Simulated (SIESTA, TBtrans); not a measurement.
# Green-function transport: 13 atomic layers of AlP(001), P-terminated, between Pt(100) leads (relaxed at zero bias, lead layers held), part 2 of 3

Which level of theory is enough for the transmission of 13 atomic layers of AlP(001), P-terminated, between Pt(100) leads (relaxed at zero bias, lead layers held)? The current runs along the third cell vector; the first and last atoms are layers of the leads.

SIESTA 5.4.2 and TBtrans 5.4.2; PBE, numerical atomic orbitals (DZP), PseudoDojo norm-conserving files converted to PSML; other levels are named step by step (the session's first sound run).

So far. Step 2 (Relaxing the channel): The path lists 5 of the run's 6 geometries; the energy of the last one is missing from the table. From the first geometry to the last the energy changes by -0.376 eV. Step 3 (Bulk run of the lead): SIESTA lists orbital radii in bohr. The longest on the lead's atoms, 6.39 bohr, is 3.38 Å, so two such orbitals overlap up to 6.77 Å; the nearest atoms of layers two apart are 10.12 Å apart.

## Step 4: The junction at zero bias, case PBE, DZP, periodic

This step: PBE, numerical atomic orbitals (DZP), PseudoDojo norm-conserving files converted to PSML; periodic run of the junction (SIESTA 5.4.2).

System of this step: 13 atomic layers of AlP(001), P-terminated, between Pt(100) leads as built, then relaxed. The cell holds 39 atoms: 26 Pt, 7 P and 6 Al. Cell: a = 3.970 Å, b = 3.970 Å, c = 43.140 Å, α = 90.0°, β = 90.0°, γ = 90.0°. Regions: left electrode layer, 8 atoms (8 Pt); scattering region, 23 atoms (10 Pt, 7 P and 6 Al); right electrode layer, 8 atoms (8 Pt). The structure's axis is c.

The junction runs as a periodic cell, and its Hamiltonian is saved for the transmission.

File DEV.fdf:

```
SystemLabel DEV
NumberOfAtoms 39
NumberOfSpecies 3
%block ChemicalSpeciesLabel
  1 78 Pt
  2 15 P
  3 13 Al
%endblock ChemicalSpeciesLabel
LatticeConstant 1.0 Ang
%block LatticeVectors
  3.970000 0.000000 0.000000
  0.000000 3.970000 0.000000
  0.000000 0.000000 43.140422
%endblock LatticeVectors
AtomicCoordinatesFormat Ang
%block AtomicCoordinatesAndAtomicSpecies
  0.000000 0.000000 0.992500 1
  1.985000 1.985000 0.992500 1
  1.985000 0.000000 2.977500 1
  0.000000 1.985000 2.977500 1
  0.000000 0.000000 4.962500 1
  1.985000 1.985000 4.962500 1
  1.985000 0.000000 6.947500 1
  0.000000 1.985000 6.947500 1
  -0.000000 0.000000 8.969375 1
  1.985000 1.985000 8.900517 1
  1.985000 -0.000000 10.970547 1
  0.000000 1.985000 11.035750 1
  0.000000 0.000000 12.375442 2
  1.985000 0.000000 13.770063 3
  1.985000 1.985000 15.122913 2
  0.000000 1.985000 16.497032 3
  0.000000 0.000000 17.863344 2
  1.985000 0.000000 19.221883 3
  1.985000 1.985000 20.577621 2
  0.000000 1.985000 21.933219 3
  0.000000 0.000000 23.291992 2
  1.985000 0.000000 24.658266 3
  1.985000 1.985000 26.032564 2
  0.000000 1.985000 27.385500 3
  0.000000 0.000000 28.782531 2
  1.985000 -0.000000 30.124673 1
  0.000000 1.985000 30.185357 1
  0.000000 0.000000 32.192539 1
  1.985000 1.985000 32.264012 1
  1.985000 -0.000000 34.225266 1
  0.000000 1.985000 34.208585 1
  0.000000 0.000000 36.192922 1
  1.985000 1.985000 36.192922 1
  1.985000 0.000000 38.177922 1
  0.000000 1.985000 38.177922 1
  0.000000 0.000000 40.162922 1
  1.985000 1.985000 40.162922 1
  1.985000 0.000000 42.147922 1
  0.000000 1.985000 42.147922 1
%endblock AtomicCoordinatesAndAtomicSpecies
XC.Functional GGA
XC.Authors PBE
PAO.BasisSize DZP
PAO.EnergyShift 0.01 Ry
PAO.SplitNorm 0.15
Mesh.Cutoff 300 Ry
ElectronicTemperature 300 K
Spin non-polarized
MaxSCFIterations 200
SCF.MustConverge true
SCF.DM.Tolerance 0.0001
SCF.H.Tolerance 0.001 eV
SCF.Mixer.Method Pulay
SCF.Mixer.Weight 0.05
SCF.Mixer.History 10
WriteMullikenPop 1
%block kgrid.MonkhorstPack
  8 0 0 0.0
  0 8 0 0.0
  0 0 2 0.0
%endblock kgrid.MonkhorstPack
%block TS.Elecs
  Left
  Right
%endblock TS.Elecs
%block TS.Elec.Left
  HS ELEC.TSHS
  DM-init bulk
  chemical-potential Left
  semi-inf-direction -A3
  electrode-position 1
  bulk true
  Eta 0.0001 eV
  Out-of-core false
  tbt.Out-of-core false
%endblock TS.Elec.Left
%block TS.Elec.Right
  HS ELEC.TSHS
  DM-init bulk
  chemical-potential Right
  semi-inf-direction +A3
  electrode-position end -1
  bulk true
  Eta 0.0001 eV
  Out-of-core false
  tbt.Out-of-core false
%endblock TS.Elec.Right
%block TS.ChemPots
  Left
  Right
%endblock TS.ChemPots
%block TS.ChemPot.Left
  mu V/2
  contour.eq
    begin
      C-Left
      T-Left
    end
%endblock TS.ChemPot.Left
%block TS.Contour.C-Left
  part circle
  from -120.0 eV + V/2 to -10 kT + V/2
  points 40
  method g-legendre
%endblock TS.Contour.C-Left
%block TS.Contour.T-Left
  part tail
  from prev to inf
  points 10
  method g-fermi
%endblock TS.Contour.T-Left
%block TS.ChemPot.Right
  mu -V/2
  contour.eq
    begin
      C-Right
      T-Right
    end
%endblock TS.ChemPot.Right
%block TS.Contour.C-Right
  part circle
  from -120.0 eV - V/2 to -10 kT - V/2
  points 40
  method g-legendre
%endblock TS.Contour.C-Right
%block TS.Contour.T-Right
  part tail
  from prev to inf
  points 10
  method g-fermi
%endblock TS.Contour.T-Right
TS.Elecs.Neglect.Principal true
TS.Contours.Eq.Pole 2.5 eV
%block TS.Contours.nEq
  neq
%endblock TS.Contours.nEq
%block TS.Contour.nEq.neq
  part line
  from -|V|/2 - 5 kT to |V|/2 + 5 kT
  delta 0.02 eV
  method mid-rule
%endblock TS.Contour.nEq.neq
Diag.ParallelOverK true
SaveElectrostaticPotential true
DM.UseSaveDM true
SolutionMethod diagon
TS.HS.Save true
```

Command:

```
> OMP_NUM_THREADS=1 mpirun -n 8 siesta DEV.fdf > periodic.scf0.out
```

The program printed:

```text
[set-up: chosen lines alone; mixer, timer, moment and ruler lines and repeats of a warning are left out throughout]
                           *  WELCOME TO SIESTA  *
reinit: Reading from file DEV.fdf
reinit: System Label: DEV
Semicore shell(s) with  8 electrons included in the valence for Pt
# WARNING: This information might be incomplete!
siesta: System type = bulk
initatomlists: Number of atoms, orbitals, and projectors:     39   663  1066
redata: Spin configuration                          = none
redata: Mesh Cutoff                                 =   300.0000 Ry
redata: Max. number of SCF Iter                     =      200
Total number of electrons:   521.000000
siesta: k-grid: Number of k-points = 77
Attempting to read DM from file... Failed...
InitMesh: MESH = 48 x 48 x 450 = 1036800
InitMesh: Mesh cutoff (required, used) =   300.000   300.717 Ry
[...]
iscf     Eharris(eV)        E_KS(eV)     FreeEng(eV)     dDmax    Ef(eV) dHmax(eV)
   scf:    1   -57900.159918   -82023.215874   -82023.300139  1.043008 -0.223655791.708966
   scf:    2   667102.705049   129411.960987   129411.921128 49.096877-10.034508**********
   scf:    3  -125738.282326   -75082.514857   -75082.550260 49.252608 -2.488344**********
   scf:    4   -93000.626874   -86160.274898   -86160.327557  2.466433 -2.490454684.891974
   scf:    5   -95652.518117   -91786.728013   -91786.807697  0.209694 -2.381805359.475917
   scf:    6   -93206.437847   -92568.560155   -92568.649645  0.116186 -2.351836288.166161
   scf:    7   -92337.791834   -93733.015311   -93733.106384  0.466381 -1.862281141.353562
   scf:    8   -94050.815197   -94031.168314   -94031.271076  0.208847 -1.815038 22.124415
   scf:    9   -93091.416086   -93735.223243   -93735.320432  0.259316 -1.885545131.631429
   scf:   10   -93933.868974   -94037.636842   -94037.739539  0.225892 -1.966393 25.341546
   scf:   11   -94049.592565   -94047.385947   -94047.487572  0.248397 -2.300850 32.868447
   scf:   12   -92647.339376   -93642.130386   -93642.215412  0.306287 -2.209357145.742332
   scf:   13   -94169.484158   -93970.728477   -93970.832693  0.130876 -2.353696 64.464112
   scf:   14   -94068.935409   -94066.066771   -94066.172767  0.141550 -2.516946  7.603750
   scf:   15   -94066.854104   -94066.712132   -94066.820116  0.029973 -2.567178  4.568175
   scf:   16   -94067.075443   -94066.908564   -94067.016343  0.003601 -2.570190  4.457701
   scf:   17   -94065.287175   -94066.877053   -94066.982824  0.028885 -2.647012  8.328516
   scf:   18   -94067.593200   -94067.554725   -94067.662263  0.011093 -2.666726  3.694807
   scf:   19   -94067.697511   -94067.756352   -94067.862149  0.019629 -2.715543  3.300557
   scf:   20   -94068.008336   -94067.935040   -94068.041438  0.008891 -2.777859  0.876043
   scf:   21   -94067.944735   -94067.945575   -94068.052127  0.003573 -2.796774  0.177117
   scf:   22   -94067.947854   -94067.947323   -94068.053989  0.001193 -2.792986  0.109175
   scf:   23   -94067.948244   -94067.948090   -94068.054845  0.001119 -2.793915  0.109804
   scf:   24   -94067.949309   -94067.948772   -94068.055627  0.001077 -2.797461  0.060873
   scf:   25   -94067.949238   -94067.949026   -94068.055950  0.000536 -2.799012  0.052903
   scf:   26   -94067.949226   -94067.949166   -94068.056171  0.000830 -2.801677  0.028049
   scf:   27   -94067.949249   -94067.949223   -94068.056266  0.000339 -2.801763  0.033762
   scf:   28   -94067.949264   -94067.949249   -94068.056312  0.000176 -2.802064  0.020174
   scf:   29   -94067.949243   -94067.949248   -94068.056347  0.000304 -2.802829  0.018134
   scf:   30   -94067.949205   -94067.949233   -94068.056407  0.000470 -2.804307  0.010056
   scf:   31   -94067.949215   -94067.949225   -94068.056411  0.000084 -2.804533  0.005934
   scf:   32   -94067.949224   -94067.949226   -94068.056416  0.000086 -2.804487  0.007225
   scf:   33   -94067.949202   -94067.949215   -94068.056424  0.000151 -2.804763  0.005182
   scf:   34   -94067.949197   -94067.949207   -94068.056426  0.000095 -2.804963  0.002322
   scf:   35   -94067.949196   -94067.949201   -94068.056427  0.000059 -2.805092  0.004603
   scf:   36   -94067.949203   -94067.949202   -94068.056428  0.000047 -2.805167  0.001440
   scf:   37   -94067.949195   -94067.949199   -94068.056428  0.000087 -2.805366  0.000914
SCF Convergence by DM+H criterion
max |DM_out - DM_in|         :     0.0000867343
max |H_out - H_in|      (eV) :     0.0009138602
SCF cycle converged after 37 iterations
[...]
siesta: E_KS(eV) =           -94067.9492
[...]
Max    0.240731    constrained
[...]
siesta: Final energy (eV):
siesta:  Band Struct. =  -16006.453977
siesta:       Kinetic =   26951.674501
siesta:       Hartree =  522169.714774
siesta:         Edftu =       0.000000
siesta:       Eso     =       0.000000
siesta:    Ext. field =       0.000000
siesta:         Exch. =  -16285.796399
siesta:         Corr. =   -1085.228389
siesta:     Bulk bias =       0.000000
siesta:   Exch.-corr. =  -17371.024788
siesta:  Ion-electron =-1074650.444429
siesta:       Ion-ion =  448832.130743
siesta:       Ekinion =       0.000000
siesta: D3 dispersion =       0.000000
siesta:         Total =  -94067.949199
siesta:         Fermi =      -2.805366
[...]
WARNING: BASIS_ENTHALPY and BASIS_HARRIS_ENTHALPY files are deprecated. They will be removed in future releases.
[...]
Job completed
Job completed
```

Elapsed: 8.2 min, on 8 MPI ranks of Arm Neoverse V1, shared host; peak memory 2.6 GiB.

Numbers from this step:

```
free energy  : -94068.0564 eV
Fermi energy : -2.805 eV
orbitals     : 663
lead step    : 0.01139 eV
```

This run is periodic; the leads' self-energies come in only at the next step. Counted from each run's Fermi level, the end layer's on-site energies lie 0.011 eV from those of the bulk electrode, a small step on average.

## Step 5: T(E) at 0 V, case PBE, DZP, periodic

This step: PBE, numerical atomic orbitals (DZP), PseudoDojo norm-conserving files converted to PSML; Hamiltonian of the periodic cell between leads' self-energies (TBtrans 5.4.2).

With the Hamiltonian fixed, the transmission follows on an energy grid along the real axis; no further self-consistency is needed.

File TBT.fdf:

```
TS.Voltage 0 eV
TBT.HS DEV.TSHS
%block TBT.k
  14 0 0 0.0
  0 14 0 0.0
  0 0 1 0.0
%endblock TBT.k
%block TBT.Contour.line
  from -1.02 eV to 1.02 eV
  delta 0.04 eV
  method mid-rule
%endblock TBT.Contour.line
TBT.T.Bulk true
TBT.DOS.Gf true
TBT.T.Eig 0
TBT.Elecs.Eta 0.0001 eV
%include DEV.fdf
```

Command:

```
> OMP_NUM_THREADS=1 mpirun -n 8 tbtrans TBT.fdf > periodic.tbt0.out
```

The program printed:

```text
[set-up: chosen lines alone; mixer, timer, moment and ruler lines and repeats of a warning are left out throughout]
                           *  WELCOME TO TBtrans  *
reinit: Reading from file TBT.fdf
reinit: System Label: DEV
tbt: Number of transport k-points = 100
tbt: Electronic temperature (reference)             =  300.0000 K
tbt: No applied bias
tbt:           >> Electrodes <<
tbt: >> Left
tbt:   Chemical shift                               =    0.000000 eV
tbt:   Electronic temperature                       =  300.000000 K
tbt:   Electrode self-energy imaginary Eta          =  0.1000E-03 eV
tbt: >> Right
tbt:   Chemical shift                               =    0.000000 eV
tbt:   Electronic temperature                       =  300.000000 K
tbt:   Electrode self-energy imaginary Eta          =  0.1000E-03 eV
ts:              >> TBtrans contour <<
 Left principal cell is perfect!
 Right principal cell is perfect!
Region (23): [A]-device
  [ 9 -- 31 ]
  [ 1 -- 8 ]
  [ 9 -- 14 ]
  [ 32 -- 39 ]
  [ 24 -- 31 ]
Region (4): [TRI] device region
tbt: [memory] sum of electrode and sparse: 15.141 MB
tbt: Estimated file size of DEV.TBT.nc: 12.967 MB
[...]
Currents (ensure entire Fermi function window):
Left -> Right, V [V] / I [A]:  0.00000     V /  0.00000     A
Left -> Right, V [V] / P [W]:  0.00000     V /  0.00000     W
```

Wall time 4.5 min (8 MPI ranks); peak memory 0.46 GiB.

Numbers from this step:

- transmission at the Fermi level: 0.001225
- open channels of the lead: 4.118
- conductance: 0.001250 G₀
- conductance per area: 6.14e11 S/m²

One spin. Table of transmission by energy, zero at the Fermi level:

```csv
energy (eV),transmission
-1.000,0.00165
-0.920,0.00128
-0.800,8.6e-4
-0.720,7.2e-4
-0.600,6.3e-4
-0.520,5.1e-4
-0.440,4.6e-4
-0.320,5.2e-4
-0.240,7.2e-4
-0.160,0.00146
-0.040,0.00112
0.000,0.00122
0.040,0.00128
0.160,0.00179
0.240,0.00233
0.280,0.00542
0.320,0.00490
0.440,0.00219
0.520,0.00257
0.600,0.00443
0.720,0.0207
0.800,0.0189
0.880,0.0384
0.920,0.0341
1.000,0.0335
```

At the mean Fermi level; k in fractions of b1, b2. Transmission by k, the first 40 of 100 rows:

```csv
k1,k2,weight,t
-0.4286,0,0.0102,4.19e-4
-0.3571,0,0.0102,5.00e-4
-0.2857,0,0.0102,6.83e-4
-0.2143,0,0.0102,8.30e-4
-0.1429,0,0.0102,8.47e-4
-0.07143,0,0.0102,0.004066
0,0,0.005102,0.009904
0.5,0,0.005102,6.69e-4
-0.4286,0.07143,0.0102,0.001036
-0.3571,0.07143,0.0102,8.98e-4
-0.2857,0.07143,0.0102,4.87e-4
-0.2143,0.07143,0.0102,0.002371
-0.1429,0.07143,0.0102,1.57e-4
-0.07143,0.07143,0.0102,1.88e-4
0,0.07143,0.0102,0.003675
0.07143,0.07143,0.0102,1.88e-4
0.1429,0.07143,0.0102,1.57e-4
0.2143,0.07143,0.0102,0.002371
0.2857,0.07143,0.0102,4.87e-4
0.3571,0.07143,0.0102,8.98e-4
0.4286,0.07143,0.0102,0.001036
0.5,0.07143,0.0102,4.32e-4
-0.4286,0.1429,0.0102,1.74e-5
-0.3571,0.1429,0.0102,2.52e-5
-0.2857,0.1429,0.0102,2.15e-5
-0.2143,0.1429,0.0102,1.60e-4
-0.1429,0.1429,0.0102,2.02e-4
-0.07143,0.1429,0.0102,1.22e-4
0,0.1429,0.0102,8.45e-4
0.07143,0.1429,0.0102,1.22e-4
0.1429,0.1429,0.0102,2.02e-4
0.2143,0.1429,0.0102,1.60e-4
0.2857,0.1429,0.0102,2.15e-5
0.3571,0.1429,0.0102,2.52e-5
0.4286,0.1429,0.0102,1.74e-5
0.5,0.1429,0.0102,5.46e-5
-0.4286,0.2143,0.0102,7.34e-7
-0.3571,0.2143,0.0102,5.00e-4
-0.2857,0.2143,0.0102,4.56e-4
-0.2143,0.2143,0.0102,0.001911
```

Mulliken DOS an atom, one spin over height of the atomic layer and energy from the Fermi level.

Ten even steps from '_' (0.00 states/eV) to '@' (1.27 states/eV), each cell a mean:
```
......______________________........
......______________________........
......______________________........
::....______________________........
::....______________________........
......______________________........
::....______________________....::::
--::....__________________....::----
==::....__________________....::====
++--....__________________....--==##
**--....__________________....--++##
##--....__________________....--**@@
%%==....__________________....==##@@
##--..______________________..--**@@
##--..______________________..--**##
##--__________________________--****
##--__________________________--****
##--__________________________--****
**--__________________________--++==
**--__________________________--**==
**--__________________________--**==
%%==..______________________..--**==
```
Columns: height of the atomic layer (Å) from 8.93 to 34.2 (not evenly spaced); rows upwards: energy from the Fermi level (eV) from -1 to 1.

One spin. Open channels of the lead against energy, zero at the Fermi level:

```csv
energy (eV),open channels of the lead
-1.000,3.94
-0.920,3.94
-0.880,3.98
-0.800,3.92
-0.720,4.00
-0.640,4.12
-0.600,4.26
-0.520,4.26
-0.440,4.26
-0.360,4.38
-0.320,4.53
-0.240,4.79
-0.160,4.99
-0.120,4.89
-0.040,4.44
0.000,4.12
0.040,3.74
0.120,3.07
0.160,2.80
0.240,2.45
0.320,2.37
0.360,1.88
0.440,1.87
0.520,1.58
0.600,1.62
0.640,1.70
0.720,1.78
0.800,1.70
0.880,1.70
0.920,1.70
1.000,1.70
```

One spin; device region. Table of density of states, device by energy, zero at the Fermi level; read off at these points:

```csv
energy (eV),"density of states, device (states/eV)"
-1.000,5.97
-0.960,10.0
-0.880,6.22
-0.840,6.64
-0.800,6.44
-0.720,6.22
-0.680,6.41
-0.640,7.47
-0.600,8.05
-0.560,7.25
-0.520,7.07
-0.440,6.94
-0.400,7.81
-0.360,7.94
-0.280,8.32
-0.240,8.43
-0.200,8.71
-0.120,9.27
-0.080,9.70
-0.040,7.96
0.000,7.29
0.040,7.68
0.080,7.38
0.120,7.19
0.200,6.08
0.240,5.49
0.280,5.14
0.360,3.88
0.400,3.71
0.440,2.97
0.520,2.64
0.560,3.13
0.640,2.63
0.680,2.81
0.720,3.11
0.800,2.48
0.840,2.52
0.880,2.87
0.960,2.48
1.000,3.34
```

The conductance is 0.00125 G0. By hand: With G0 = 2e²/h = 77.48 µS, G = 0.00125 × 77.48 µS = 0.0968 µS, a resistance of 10.3 MΩ a cell. Per area that is a resistance of 1.63 Ω µm². The largest transmission lies at k = (-0.43, 0.43), 0.013.

## Step 6: Self-consistent junction, 0 V, case basis SZP

This step: PBE, numerical atomic orbitals (SZP), PseudoDojo norm-conserving files converted to PSML; periodic run of the junction (SIESTA 5.4.2).

Changed here: basis SZP. A smaller basis is cheaper as a rule and a larger one more complete; the conductance shows what that is worth. The electrode was run again at this level first.

Edit DEV.fdf of step 4 so:

```diff
@@ -58,3 +58,3 @@
 XC.Authors PBE
-PAO.BasisSize DZP
+PAO.BasisSize SZP
 PAO.EnergyShift 0.01 Ry
@@ -89,3 +89,3 @@
   Eta 0.0001 eV
-  Out-of-core false
+  Out-of-core true
   tbt.Out-of-core false
@@ -100,3 +100,3 @@
   Eta 0.0001 eV
-  Out-of-core false
+  Out-of-core true
   tbt.Out-of-core false
```

Command:

```
> OMP_NUM_THREADS=1 mpirun -n 8 siesta DEV.fdf > szp.scf0.out
```

The program printed:

```text
[...]
initatomlists: Number of atoms, orbitals, and projectors:     39   455  1066
siesta: k-grid: Number of k-points = 77
Attempting to read DM from file... Failed...
InitMesh: MESH = 48 x 48 x 450 = 1036800
[...]
iscf     Eharris(eV)        E_KS(eV)     FreeEng(eV)     dDmax    Ef(eV) dHmax(eV)
[...]
scf:   43   -94059.786764   -94059.786764   -94059.894125  0.000044 -2.908838  0.002201
   scf:   44   -94059.786756   -94059.786760   -94059.894125  0.000039 -2.908913  0.001788
   scf:   45   -94059.786758   -94059.786759   -94059.894125  0.000029 -2.908991  0.001123
   scf:   46   -94059.786757   -94059.786758   -94059.894126  0.000008 -2.909024  0.000734
[...]
SCF Convergence by DM+H criterion
max |DM_out - DM_in|         :     0.0000082681
max |H_out - H_in|      (eV) :     0.0007341184
SCF cycle converged after 46 iterations
siesta:         Total =  -94059.786758
siesta:         Fermi =      -2.909024
Job completed
```

Run time: 3.7 min. Hardware: 8 MPI ranks; peak memory 2.2 GiB.

Numbers from this step:

```
free energy  : -94059.8941 eV
Fermi energy : -2.909 eV
orbitals     : 455
lead step    : 0.01083 eV
```

Counted from each run's Fermi level, the end layer's on-site energies lie 0.011 eV from those of the bulk electrode, a small step on average. The largest force on an atom between the electrode layers is 0.35 eV/Å.

(Continued in part 3 of 3.)

[Logs are printed without paths, hosts, clocks, repeated set-up lines and the standing remarks that a program may print on its own settings, such as how far it seeks lower states.]

[Hosts, paths, dates, database ids (printed as entryN), source tags and the programs' standing remarks are cut or masked in the printed files.]

[The hand estimate by Mott's formula is printed only where it lies within 25 % of the full integral.]
